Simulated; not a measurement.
Entries from a set of simulations; values are calculated unless marked as measured.

### (ZnO)3(MgO)1 [0001] superlattice, started as wurtzite: phonons and vibrational spectra

It takes space group P3m1 (No. 156, trigonal). The conventional cell has a = 3.246 Å, b = 3.246 Å, c = 10.348 Å, α = 90.00°, β = 90.00°, γ = 120.00°. Nearest to Mg lie 4 O at 1.96 to 1.99 Å. O has 4 Zn at 1.97 to 1.98 Å nearest. Nearest to O lie 4 Zn at 1.97 to 1.98 Å. Nearest to O lie 3 Mg at 1.96 Å and 1 Zn at 1.97 Å. O has 3 Zn at 1.98 Å and 1 Mg at 1.99 Å nearest. Nearest to Zn lie 4 O at 1.98 Å. Farther neighbours and most contacts between anions are not listed.

```
method                                                  : DFT PBEsol, scalar-relativistic, plane waves, PAW
program                                                 : unnamed code
settings of one run                                     : cutoff 420 eV, 9×9×4 k-mesh, fixed occupations
cost                                                    : 4 runs, 19 min in all on 8 threads of Intel Xeon 6975P-C (Granite Rapids), shared host (the runs of this entry)
notes                                                   : The structure was built from a prototype and need not be the compound’s stable phase. The program’s warnings: field response mesh resolution. With the field response the log warns that the k mesh is coarse for the force constants too, so the frequencies may not be converged. The starting cell was built on a prototype and not taken from a measurement, so the phase need not exist. With the macroscopic field of the longitudinal modes the top of the zone-centre spectrum lies at 619 cm⁻¹, against 583 cm⁻¹ without it. Averaged over orientations, the strongest Raman line at 532 nm and 300 K is at 537 cm⁻¹, among the modes without the field; [rest of the remark cut]
space group after relaxation (within 0.01 Å)            : P3m1
volume per atom                                         : 11.8 Å³
gap on the k-mesh                                       : 1.12 eV
highest optical mode at the zone centre (no LO-TO term) : 583 cm⁻¹
top of the zone-centre spectrum with the field          : 619 cm⁻¹
lowest optical zone-centre mode                         : 70.8 cm⁻¹
mean high-frequency dielectric constant                 : 4.42
mean static dielectric constant                         : 8.90
largest Born charge (third of the trace)                : -2.12 e
imaginary modes at Γ (the only wavevector solved)       : none
```

The structure is stable against zone-centre distortions, since no mode there is imaginary; runs at other wavevectors are not part of this account. Without the field, the optical modes at Γ span 71 to 583 cm⁻¹.

[Logs are printed without paths, hosts, clocks, repeated set-up lines and the standing remarks that a program may print on its own settings, such as how far it seeks lower states.]

[Hosts, paths, dates, database ids (printed as entryN), source tags and the programs' standing remarks are cut or masked in the printed files.]
